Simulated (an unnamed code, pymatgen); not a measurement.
# Indexing a powder pattern

Radiation: neutrons of λ = 1.494 Å (absorption by Ir left out). One phase. Its formula is YIr3C2. Its calculated density is 14.94 g/cm³.

The pattern is calculated, not measured: kinematic powder neutron diffraction, constant wavelength, bound coherent scattering lengths of natural elements, Lorentz factor 1/(sin² θ cos θ), nuclear scattering alone (pymatgen; no thermal factor). Listed are lines of intensity 1 or more between 5° and 85°.

| 2θ (°) | I |
| --- | --- |
| 18.568 | 22.2 |
| 27.917 | 4.3 |
| 32.452 | 9.2 |
| 33.739 | 21.5 |
| 37.648 | 69.5 |
| 43.326 | 100.0 |
| 47.514 | 80.2 |
| 50.534 | 6.9 |
| 57.689 | 28.9 |
| 57.892 | 3.4 |
| 58.718 | 16.5 |
| 61.153 | 5.1 |
| 65.472 | 51.5 |
| 67.768 | 5.3 |
| 67.954 | 68.2 |
| 70.955 | 49.9 |
| 71.138 | 4.1 |
| 74.991 | 5.0 |
| 78.058 | 11.2 |
| 80.204 | 7.2 |
| 80.379 | 21.5 |

Q: What are the crystal system, the lattice parameters and the possible space groups?

A cell with hexagonal axes accounts for every line: 1/d² = 4(h² + hk + k²)/(3a²) + l²/c². Least squares over the listed lines gives 4/(3a²) = 0.046643 and 1/c² = 0.104272 Å⁻².

| 2θ (°) | 1/d² obs | hkl | 1/d² calc |
| --- | --- | --- | --- |
| 18.568 | 0.04664 | 100 | 0.04664 |
| 27.917 | 0.10428 | 001 | 0.10427 |
| 32.452 | 0.13992 | 110 | 0.13993 |
| 33.739 | 0.15091 | 101 | 0.15092 |
| 37.648 | 0.18658 | 200 | 0.18657 |
| 43.326 | 0.24421 | 111 | 0.24420 |
| 47.514 | 0.29085 | 201 | 0.29084 |
| 50.534 | 0.32650 | 210 | 0.32650 |
| 57.689 | 0.41709 | 002 | 0.41709 |
| 57.892 | 0.41978 | 300 | 0.41979 |
| 58.718 | 0.43077 | 211 | 0.43077 |
| 61.153 | 0.46373 | 102 | 0.46373 |
| 65.472 | 0.52406 | 301 | 0.52406 |
| 67.768 | 0.55702 | 112 | 0.55702 |
| 67.954 | 0.55971 | 220 | 0.55972 |
| 70.955 | 0.60365 | 202 | 0.60366 |
| 71.138 | 0.60636 | 310 | 0.60636 |
| 74.991 | 0.66399 | 221 | 0.66399 |
| 78.058 | 0.71063 | 311 | 0.71063 |
| 80.204 | 0.74359 | 212 | 0.74359 |
| 80.379 | 0.74629 | 400 | 0.74629 |

Cell: a = 5.3466 Å, c = 3.0968 Å; volume 76.7 Å³.

In the true structure no condition holds for general hkl: the lattice is primitive. The space group sets no further condition on zones or rows. Absences alone leave P3, P-3, P312, P321, P3m1, P31m, P-31m, P-3m1, P6, P-6, P6/m, P622, P6mm, P-6m2, P-62m and P6/mmm; intensities must choose among them.

Z = ρV/(1.6605 M) = 14.94 × 76.7/(1.6605 × 689.58) = 1.00, so Z = 1.

The pattern was computed from this structure, YIr₃C₂, P6/mmm (no. 191):

| site | atom | x | y | z |
| --- | --- | --- | --- | --- |
| 3g | Ir | 1/2 | 1/2 | 1/2 |
| 1a | Y | 0 | 0 | 0 |
| 2c | C | 1/3 | 2/3 | 0 |

A made-up structure: cell and coordinates come from a PBEsol relaxation of a made-up starting structure.

Measured cost of the runs behind these results (YIr3C2), all on 4 threads of Arm Neoverse V1, shared host:

| program | run | level | atoms | k-mesh | cutoff | wall time |
| --- | --- | --- | --- | --- | --- | --- |
| pymatgen | neutron powder pattern | – | – | – | – | 2.1 s |
| unnamed code | cell relaxation | PBEsol | 6 | 6×6×8 | 420 eV | 14 s |

[A formula made up here can match a known compound.]
